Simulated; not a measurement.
# Simulated STM of Nb(110)-(rectangular two-atom cell)-N, shortbridge site

Wanted: filled- and empty-state images of Nb(110)-(rectangular two-atom cell)-N, shortbridge site.

Program: an electronic-structure code. Level of theory: plane-wave DFT, LDA, built-in PAW, in the first sound run; inputs show where later runs differ. Results are calculated unless marked as measured.

## 1. Set-up

The cell holds 9 atoms: 8 Nb and 1 N. Cell: a = 4.667 Å, b = 3.300 Å, c = 25.924 Å, α = 90.0°, β = 90.0°, γ = 90.0°. Vacuum lies along c.

## 2. Relaxation

The structure is relaxed first, because levels and dipoles at a surface follow the positions of the outer atoms.

Input file input.yaml:

```yaml
crystal:
  lattice:
    - [4.6669047558, 0.0, 0.0]
    - [0.0, 3.3, 0.0]
    - [0.0, 0.0, 25.924291904]
  atoms:
    - { symbol: Nb, position: [0.0, 0.0, 0.3278778079] }
    - { symbol: Nb, position: [0.5, 0.5, 0.3278778079] }
    - { symbol: Nb, position: [0.0, 0.5, 0.4178880726] }
    - { symbol: Nb, position: [0.5, 0.0, 0.4178880726] }
    - { symbol: Nb, position: [0.0, 0.0, 0.5078983374] }
    - { symbol: Nb, position: [0.5, 0.5, 0.5078983374] }
    - { symbol: Nb, position: [0.0, 0.5, 0.5979086021] }
    - { symbol: Nb, position: [0.5, 0.0, 0.5979086021] }
    - { symbol: "N", position: [0.25, 0.25, 0.6721221921] }
kpoints:
  mp_grid: { grid: [6, 8, 1] }
hamiltonian:
  xc: lda
scf:
  occupations: { method: fermi_dirac, width: 0.1 }
  convergence: { dr2_threshold: 1.0e-08 }
efield:
  axis: 3
  dipole_correction: true
  ramp_position: 0.97
  ramp_width: 0.06
relax:
  f_tol: 0.015
  max_steps: 90
  constraints: [{ sites: [0, 1, 2, 3] }]
output:
  write_potential: true
  write_density: true
  volumetric_format: npy
```

Launch:

```
$ dft run input.yaml --threads 4 --pin off --max-ram 6144MiB --backend cpu --events-out ev --progress --plain --runs-dir out
```

Numbers of over 12 decimals in the logs are rounded to 6 here.

The log of the run:

```text
Engine: dft, aarch64-unknown-linux-gnu
Pseudopotentials: kind: paw
Pseudopotential: Nb, paw, valence charge 13, recommended cutoff 420 eV (normal), Nb.paw
Pseudopotential: N, paw, valence charge 5, recommended cutoff 420 eV (normal), N.paw
Functional definition: SPW92
  exchange = slater_x
  correlation = pw_c
Crystal: 9 atoms, lattice volume = 399.254 Å³
Basis set: ecut = 420 eV, 7859 PW (Γ)
Bands: 66, of which v1, the nominal top of the filled ones, is band 55 counted from 1 (54 counted from 0)
Symmetry: 2 space group operations
Space group: P2 (ITA 3), of the structure as read, at distance tolerance 7.4e-5 Å
k-points: 26 of 48
Non-local potential: Nb, projectors of the file, l = 0: 3, l = 1: 2, l = 2: 2, l = 3: 1
Non-local potential: N, projectors of the file, l = 0: 2, l = 1: 2, l = 2: 1
PAW form: soft (Blöchl's): semilocal exchange-correlation on the pseudo side does not see the compensation charge
PAW frozen core: Nb, regenerated for the run's functional, and the local potential with it (the file was generated under x = pbe(κ = 0.804, μ = 0.219515), c = pbe(β = 0.066725))
PAW frozen core: N, regenerated for the run's functional, and the local potential with it (the file was generated under x = pbe(κ = 0.804, μ = 0.219515), c = pbe(β = 0.066725))
PAW one-centre angular grid: Nb, 590 points (default); XC on 64 Gauss nodes
PAW one-centre angular grid: N, 110 points (default); XC on 64 Gauss nodes
Initial density: superposition of atomic densities (neutral atoms: chi_scale 0, normalization atom), corrected by the library's trained network
Initial wavefunctions: pseudopotential atomic-orbital guess
Functional: x = slater, c = lda
SCF iter   1: F=—  HF=-35908.119164 eV  |F-HF|=—  |Δ(HF+E_count)|=         —  Δρ=1.46e-2  dr2=8.51e0  ethr=1.77e-3  p=-0.206 e·Å  D=-9.34e-2 V/Å  ΔV_dip=2.42 eV  dr2_dipole=1.92e-1  V_vac-E_F(+/−)=7.65/5.23 eV  ⟨swp⟩=8.7  Hψ=8517  notcnv=0
efield: sawtooth ramp at fractional position 0.9700 (set: `efield.ramp_position`, or a place that a band, a saddle search or an elastic batch's reference lends), width 0.0600; the density the first Hamiltonian is built on has a dipole p = -0.206 e·Å; the dipole correction subtracts the counter field D = -9.34e-2 V/Å, which shifts the + side's vacuum level by +2.42 eV against the − side's; the planar-averaged density in the ramp window peaks in size at 1.3e-5 e/Å³
preconditioner: auto → LDOS  [metal: Δε(μ)=0.005 eV  Ē_g=3.651 eV  σ=0.100 eV  W_gap=0.01  n_scr=66 (ndim 8)  ℏωp=12.5 eV  f_vac=0.541  D(μ)=11.19/eV (n_scr^D=66)  β→1.0]
SCF iter   2: F=—  HF=-35907.884193 eV  |F-HF|=—  |Δ(HF+E_count)|=   2.35e-1  Δρ=4.05e-3  dr2=7.74e-2  ethr=1.77e-3  p=-0.224 e·Å  D=-1.02e-1 V/Å  ΔV_dip=2.63 eV  dr2_dipole=1.48e-3  V_vac-E_F(+/−)=7.44/4.81 eV  ⟨swp⟩=2.4  Hψ=2215  notcnv=0
SCF iter   3: F=—  HF=-35907.882411 eV  |F-HF|=—  |Δ(HF+E_count)|=   1.78e-3  Δρ=1.43e-3  dr2=1.98e-2  ethr=7.10e-5  p=-0.227 e·Å  D=-1.03e-1 V/Å  ΔV_dip=2.66 eV  dr2_dipole=5.37e-4  V_vac-E_F(+/−)=7.49/4.82 eV  ⟨swp⟩=2.9  Hψ=3288  notcnv=0
SCF iter   4: F=—  HF=-35907.881035 eV  |F-HF|=—  |Δ(HF+E_count)|=   1.38e-3  Δρ=4.69e-4  dr2=2.28e-3  ethr=1.82e-5  p=-0.229 e·Å  D=-1.04e-1 V/Å  ΔV_dip=2.69 eV  dr2_dipole=3.09e-5  V_vac-E_F(+/−)=7.49/4.80 eV  ⟨swp⟩=2.2  Hψ=2581  notcnv=0
SCF iter   5: F=—  HF=-35907.880959 eV  |F-HF|=—  |Δ(HF+E_count)|=   7.58e-5  Δρ=9.13e-5  dr2=1.18e-4  ethr=2.10e-6  p=-0.229 e·Å  D=-1.04e-1 V/Å  ΔV_dip=2.69 eV  dr2_dipole=3.76e-6  V_vac-E_F(+/−)=7.49/4.79 eV  ⟨swp⟩=1.8  Hψ=2107  notcnv=0
SCF iter   6: F=—  HF=-35907.880963 eV  |F-HF|=—  |Δ(HF+E_count)|=   4.71e-6  Δρ=2.33e-5  dr2=6.19e-6  ethr=1.08e-7  p=-0.230 e·Å  D=-1.04e-1 V/Å  ΔV_dip=2.70 eV  dr2_dipole=6.61e-7  V_vac-E_F(+/−)=7.49/4.79 eV  ⟨swp⟩=2.1  Hψ=2434  notcnv=0
SCF iter   7: F=—  HF=-35907.881172 eV  |F-HF|=—  |Δ(HF+E_count)|=   2.08e-4  Δρ=7.95e-6  dr2=4.49e-7  ethr=5.68e-9  p=-0.230 e·Å  D=-1.04e-1 V/Å  ΔV_dip=2.70 eV  dr2_dipole=9.26e-9  V_vac-E_F(+/−)=7.49/4.79 eV  ⟨swp⟩=2.9  Hψ=3173  notcnv=0
SCF iter   8: F=—  HF=-35907.881172 eV  |F-HF|=—  |Δ(HF+E_count)|=   3.93e-7  Δρ=2.06e-6  dr2=1.78e-8  ethr=4.12e-10  p=-0.230 e·Å  D=-1.04e-1 V/Å  ΔV_dip=2.70 eV  dr2_dipole=1.17e-9  V_vac-E_F(+/−)=7.49/4.79 eV  ⟨swp⟩=2.7  Hψ=2998  notcnv=0
SCF iter   9: F=-35907.881172 eV  HF=-35907.881172 eV  |F-HF|=5.25e-9  |Δ(HF+E_count)|=   4.35e-8  Δρ=6.58e-7  dr2=1.59e-9  ethr=9.17e-12  p=-0.230 e·Å  D=-1.04e-1 V/Å  ΔV_dip=2.70 eV  dr2_dipole=4.80e-11  V_vac-E_F(+/−)=7.49/4.79 eV  ⟨swp⟩=10.3  Hψ=12693  notcnv=0
SCF 1 converged in 9 iterations: F = -35907.881172 eV  dr2 = 1.59e-9
  greatest PAW one-centre occupation: 0.997 electrons in one spin orbital (limit 2), on the Nb atom at site 3 (counted from 0), in its partial waves of l = 0
relax step   1: F+E_penalty+E_count = -35907.88117209 eV  Δ(F+E_penalty+E_count) = +0.000e0 eV  max|allowed force component| = 5.838e0 eV/Å  Δτ_max = 0.0000 Å  (9 SCF iters, accepted)
Initial density: handed on by an earlier stage of this run
Initial wavefunctions: those handed on with the density
iter 1 solved again at ethr=2.25e-3 eV; its pass at ethr=3.10e-3 eV (dr2=2.45e0 eV) is discarded
SCF iter   1: F=—  HF=-35909.679916 eV  |F-HF|=—  |Δ(HF+E_count)|=         —  Δρ=1.70e-2  dr2=2.52e0  ethr=2.25e-3  p=-0.230 e·Å  D=-1.04e-1 V/Å  ΔV_dip=2.70 eV  dr2_dipole=2.54e-1  V_vac-E_F(+/−)=7.49/4.79 eV  ⟨swp⟩=1.1  Hψ=5479  notcnv=0
efield: sawtooth ramp at fractional position 0.9700 (set: `efield.ramp_position`, or a place that a band, a saddle search or an elastic batch's reference lends), width 0.0600; the density the first Hamiltonian is built on has a dipole p = -0.230 e·Å; the dipole correction subtracts the counter field D = -1.04e-1 V/Å, which shifts the + side's vacuum level by +2.70 eV against the − side's; the planar-averaged density in the ramp window peaks in size at 1.3e-6 e/Å³
preconditioner: auto → LDOS  [metal: Δε(μ)=0.032 eV  Ē_g=3.794 eV  σ=0.100 eV  W_gap=0.08  n_scr=66 (ndim 8)  ℏωp=12.5 eV  f_vac=0.547  D(μ)=10.61/eV (n_scr^D=66)  β→1.0]
SCF iter   2: F=—  HF=-35909.511590 eV  |F-HF|=—  |Δ(HF+E_count)|=   1.68e-1  Δρ=7.29e-3  dr2=3.09e-1  ethr=2.25e-3  p=-0.185 e·Å  D=-8.39e-2 V/Å  ΔV_dip=2.18 eV  dr2_dipole=1.84e-2  V_vac-E_F(+/−)=6.97/4.79 eV  ⟨swp⟩=2.8  Hψ=2626  notcnv=0
SCF iter   3: F=—  HF=-35909.487605 eV  |F-HF|=—  |Δ(HF+E_count)|=   2.40e-2  Δρ=1.74e-3  dr2=2.44e-2  ethr=2.83e-4  p=-0.193 e·Å  D=-8.75e-2 V/Å  ΔV_dip=2.27 eV  dr2_dipole=8.69e-4  V_vac-E_F(+/−)=7.07/4.80 eV  ⟨swp⟩=3.0  Hψ=2981  notcnv=0
[...]
SCF iter   8: F=-35910.508659 eV  HF=-35910.508659 eV  |F-HF|=6.83e-8  |Δ(HF+E_count)|=   7.29e-7  Δρ=1.74e-6  dr2=9.58e-9  ethr=9.17e-12  p=-0.126 e·Å  D=-5.69e-2 V/Å  ΔV_dip=1.48 eV  dr2_dipole=1.43e-10  V_vac-E_F(+/−)=6.28/4.80 eV  ⟨swp⟩=8.8  Hψ=13936  notcnv=0
SCF 3 converged in 8 iterations: F = -35910.508659 eV  dr2 = 9.58e-9
  greatest PAW one-centre occupation: 0.997 electrons in one spin orbital (limit 2), on the Nb atom at site 7 (counted from 0), in its partial waves of l = 0
relax step   3: F+E_penalty+E_count = -35910.50865857 eV  Δ(F+E_penalty+E_count) = -1.024e0 eV  max|allowed force component| = 1.868e0 eV/Å  Δτ_max = 0.1950 Å  (8 SCF iters, accepted)
[...]
relax step   4: F+E_penalty+E_count = -35910.79585263 eV  Δ(F+E_penalty+E_count) = -2.872e-1 eV  max|allowed force component| = 5.567e-1 eV/Å  Δτ_max = 0.1947 Å  (9 SCF iters, accepted)
[...]
relax step   5: F+E_penalty+E_count = -35910.92641384 eV  Δ(F+E_penalty+E_count) = -1.306e-1 eV  max|allowed force component| = 2.417e-1 eV/Å  Δτ_max = 0.1948 Å  (9 SCF iters, accepted)
[...]
relax step   6: F+E_penalty+E_count = -35910.94565504 eV  Δ(F+E_penalty+E_count) = -1.924e-2 eV  max|allowed force component| = 1.062e-1 eV/Å  Δτ_max = 0.0985 Å  (9 SCF iters, accepted)
SCF iter   1: F=—  HF=-35910.948863 eV  |F-HF|=—  |Δ(HF+E_count)|=         —  Δρ=1.39e-3  dr2=4.14e-2  ethr=2.67e-4  p=-0.085 e·Å  D=-3.84e-2 V/Å  ΔV_dip=1.00 eV  dr2_dipole=5.06e-3  V_vac-E_F(+/−)=5.82/4.82 eV  ⟨swp⟩=2.1  Hψ=2802  notcnv=0
efield: sawtooth ramp at fractional position 0.9700 (set: `efield.ramp_position`, or a place that a band, a saddle search or an elastic batch's reference lends), width 0.0600; the density the first Hamiltonian is built on has a dipole p = -0.085 e·Å; the dipole correction subtracts the counter field D = -3.84e-2 V/Å, which shifts the + side's vacuum level by +1.00 eV against the − side's; the planar-averaged density in the ramp window peaks in size at 8.9e-7 e/Å³
preconditioner: auto → LDOS  [metal: Δε(μ)=0.012 eV  Ē_g=4.070 eV  σ=0.100 eV  W_gap=0.03  n_scr=66 (ndim 8)  ℏωp=12.5 eV  f_vac=0.566  D(μ)=9.95/eV (n_scr^D=56)  β→1.0]
SCF iter   2: F=—  HF=-35910.947175 eV  |F-HF|=—  |Δ(HF+E_count)|=   1.69e-3  Δρ=4.00e-4  dr2=2.36e-3  ethr=3.80e-5  p=-0.085 e·Å  D=-3.86e-2 V/Å  ΔV_dip=1.00 eV  dr2_dipole=6.26e-4  V_vac-E_F(+/−)=5.83/4.83 eV  ⟨swp⟩=1.3  Hψ=1996  notcnv=0
SCF iter   3: F=—  HF=-35910.947053 eV  |F-HF|=—  |Δ(HF+E_count)|=   1.22e-4  Δρ=2.78e-4  dr2=5.73e-4  ethr=2.16e-6  p=-0.085 e·Å  D=-3.84e-2 V/Å  ΔV_dip=1.00 eV  dr2_dipole=2.51e-6  V_vac-E_F(+/−)=5.82/4.83 eV  ⟨swp⟩=3.0  Hψ=3219  notcnv=0
SCF iter   4: F=—  HF=-35910.946927 eV  |F-HF|=—  |Δ(HF+E_count)|=   1.26e-4  Δρ=4.48e-5  dr2=1.66e-5  ethr=5.26e-7  p=-0.085 e·Å  D=-3.86e-2 V/Å  ΔV_dip=1.00 eV  dr2_dipole=4.84e-7  V_vac-E_F(+/−)=5.83/4.83 eV  ⟨swp⟩=2.4  Hψ=3029  notcnv=0
SCF iter   5: F=—  HF=-35910.946924 eV  |F-HF|=—  |Δ(HF+E_count)|=   2.39e-6  Δρ=1.09e-5  dr2=7.77e-7  ethr=1.53e-8  p=-0.085 e·Å  D=-3.85e-2 V/Å  ΔV_dip=1.00 eV  dr2_dipole=1.56e-7  V_vac-E_F(+/−)=5.82/4.83 eV  ⟨swp⟩=3.0  Hψ=3603  notcnv=0
SCF iter   6: F=—  HF=-35910.947129 eV  |F-HF|=—  |Δ(HF+E_count)|=   2.04e-4  Δρ=2.93e-6  dr2=4.16e-8  ethr=7.13e-10  p=-0.085 e·Å  D=-3.85e-2 V/Å  ΔV_dip=1.00 eV  dr2_dipole=2.42e-9  V_vac-E_F(+/−)=5.82/4.82 eV  ⟨swp⟩=2.0  Hψ=2493  notcnv=0
SCF iter   7: F=-35910.947129 eV  HF=-35910.947129 eV  |F-HF|=1.02e-8  |Δ(HF+E_count)|=   1.02e-7  Δρ=9.71e-7  dr2=6.22e-9  ethr=9.17e-12  p=-0.085 e·Å  D=-3.85e-2 V/Å  ΔV_dip=1.00 eV  dr2_dipole=3.06e-10  V_vac-E_F(+/−)=5.82/4.82 eV  ⟨swp⟩=10.0  Hψ=12748  notcnv=0
SCF 7 converged in 7 iterations: F = -35910.947129 eV  dr2 = 6.22e-9
relax step   7: F+E_penalty+E_count = -35910.94712870 eV  Δ(F+E_penalty+E_count) = -1.474e-3 eV  max|allowed force component| = 4.562e-3 eV/Å  Δτ_max = 0.0159 Å  (7 SCF iters, accepted)
NSCF: frozen V_eff on 26 k-points
the band table was solved once a step of the walk had ended and its energy, with any forces and stress, was formed, with the checks that follow a solve (8160 applications of the Hamiltonian). They found nothing against the state; the energy, forces and stress were not computed again (output.eigenvalues in the input reference)
WARN: The output density's exchange-correlation potential varies sharply where the density is thin. Do not read a vacuum level from v_tot or v_xc, or from such a field of the output density. On a cell that repeats whose density bears no net charge and no dipole along the vacuum's axis use v_es (v_loc + v_h of the components); under efield.dipole_correction with no amplitude use v_es + v_field, which holds any externa [...]
SCF converged after 7 iterations
Free energy (F): -35910.947129 eV
Harris-Foulkes:  -35910.947129 eV  (|F-HF|=1.02e-8)
Internal energy: -35910.617348 eV  (E = F + TS)
E sigma→0 (E₀):  -35910.782238 eV
Entropy (-TS):   -0.329781 eV (-36.642 meV/atom)
Fermi energy:    3.254113 eV
Dipole field:    D = -0.038500 V/Å  (p = -0.084948 e·Å, saw-weighted, corrected)
Work function:   Φ+ = 5.8231 eV   Φ− = 4.8250 eV
Levels:          The Fermi level and band energies are counted from a zero that moves with the ramp; work functions are not
--- Per-component energies (eV) ---
  E_band       = -2082.332497
  E_kinetic    = 3290.617580
  E_local      = -128891.231797  (includes V_loc(G=0)·N_el)
  E_nonlocal   = 1047.035035
  E_hartree    = 62577.859618
  E_xc         = -1450.596163
  E_vxc        = -1771.411818  (∫ρ·V_xc dr)
  E_paw        = -23839.920159  (= ΣΔE_a)
  E_vpaw       = -909.648938  (= ΣTr[D̂ρ^β])
  E_aug_tail   = 0.000134  (compensation charges beyond the density's cutoff)
  E_efield     = 0.001635  (sawtooth field / dipole correction)
  E_vefield    = -3.397952  (∫n·V_field dr)
  E_ewald      = 51352.131169
  E_core_change = 3.485599  (= ΣΔE_core)
  E_smearing   = -0.329781  (= −TS)
  E_closure    = 0.000000  (closes the sum)
  Σ components = -35910.947129   (vs F -35910.947129, Δ=0.00e0)
--- Forces (eV/Å), atoms counted from 1 ---
  atom   1  Nb     0.00463246    -0.04668587     0.72943840
  atom   2  Nb    -0.00463246     0.04668587     0.72943840
  atom   3  Nb    -0.08732983     0.10854553    -0.73244209
  atom   4  Nb     0.08732983    -0.10854553    -0.73244209
  atom   5  Nb    -0.00456210     0.00156098     0.00007783
  atom   6  Nb     0.00456210    -0.00156098     0.00007783
  atom   7  Nb     0.00322922     0.00366927     0.00397566
  atom   8  Nb    -0.00322922    -0.00366927     0.00397566
  atom   9  N      0.00000000     0.00000000    -0.00230306
  max |Σ_I F_I| component: 2.03e-4 eV/Å
--- Band table (eV; the first three rows and the last of 26) ---
  k-point 0: bands = [... 51 lower, 3.1384, 3.2612, 3.4549, 3.5510, 3.8024, 4.2114, 4.7018, 4.9893, ... 7 higher]
  k-point 1: bands = [... 51 lower, 3.0395, 3.1117, 3.2026, 3.5663, 3.9058, 3.9956, 4.4559, 4.5510, ... 7 higher]
  k-point 2: bands = [... 51 lower, 2.5380, 2.7369, 3.0181, 3.2521, 3.3206, 3.7036, 4.1653, 4.4532, ... 7 higher]
  k-point 25: bands = [... 51 lower, 3.1425, 3.6317, 3.6850, 3.9481, 4.3961, 5.0591, 5.0986, 5.7993, ... 7 higher]
--- Relaxed structure (7 steps of the walk, 7 accepted, 0 SCFs on fresh bases) ---
  F+E_penalty+E_count = -35910.94712870 eV   max|allowed force component| = 4.562e-3 eV/Å
  atoms:
    - { symbol: Nb, position: [0.0, 0.0, 0.3278778079] }
    - { symbol: Nb, position: [0.5, 0.500000, 0.3278778079] }
    - { symbol: Nb, position: [0.0, 0.500000, 0.4178880726] }
    - { symbol: Nb, position: [0.5, 0.0, 0.4178880726] }
    - { symbol: Nb, position: [-0.000609883, 0.0071439, 0.504418] }
    - { symbol: Nb, position: [0.500610, 0.492856, 0.504418] }
    - { symbol: Nb, position: [-0.0023376, 0.504415, 0.592076] }
    - { symbol: Nb, position: [0.502338, -0.00441516, 0.592076] }
    - { symbol: N, position: [0.25, 0.250000, 0.638707] }
```

Elapsed: 91 s, on 4 threads of Arm Neoverse V2, shared host; peak memory 1.1 GiB.

This run has no spin polarisation although its electron count is odd.

Relaxation path:

```tsv
step	energy less that of the first step (eV)	largest force component (eV/Å)
1	0.0000	5.8383
2	-1.6035	5.4013
3	-2.6275	1.8681
4	-2.9147	0.5567
5	-3.0452	0.2417
6	-3.0645	0.1062
7	-3.0660	0.0046
```

Forces are held to the 2 operations that the run works with; a distortion that breaks them can't arise in this run.

The atoms that moved most (Å):

```tsv
atom	dx	dy	dz	length
N9	0.000	0.000	-0.866	0.866
Nb7	-0.011	0.015	-0.151	0.152
Nb8	0.011	-0.015	-0.151	0.152
Nb5	-0.003	0.024	-0.090	0.093
Nb6	0.003	-0.024	-0.090	0.093
```

Final coordinates:

```
Nb N
1.0
     4.66690    0.00000    0.00000
     0.00000    3.30000    0.00000
     0.00000    0.00000   25.92429
Nb N
8 1
Direct
  0.00000 0.00000 0.32788
  0.50000 0.50000 0.32788
  0.00000 0.50000 0.41789
  0.50000 0.00000 0.41789
  0.99939 0.00714 0.50442
  0.50061 0.49286 0.50442
  0.99766 0.50442 0.59208
  0.50234 0.99558 0.59208
  0.25000 0.25000 0.63871
```

This step gave:

```yaml
energy_at_zero_smearing: -35910.7822 eV
work_function_upper_face: 5.823 eV
work_function_lower_face: 4.825 eV
dipole_along_the_normal: -0.08495 e·Å
step_between_the_vacuum_levels: 0.9981 eV
```

The relaxation took 7 steps and lowered the energy by 3.1 eV; the largest force on the free atoms ends at 0.0046 eV/Å.

The work function of the upper face is 5.82 eV.

(Continued in part 2 of 3.)

[Logs are printed without paths, hosts, clocks, repeated set-up lines and the standing remarks that a program may print on its own settings, such as how far it seeks lower states.]

[Hosts, paths, dates, database ids (printed as entryN), source tags and the programs' standing remarks are cut or masked in the printed files.]
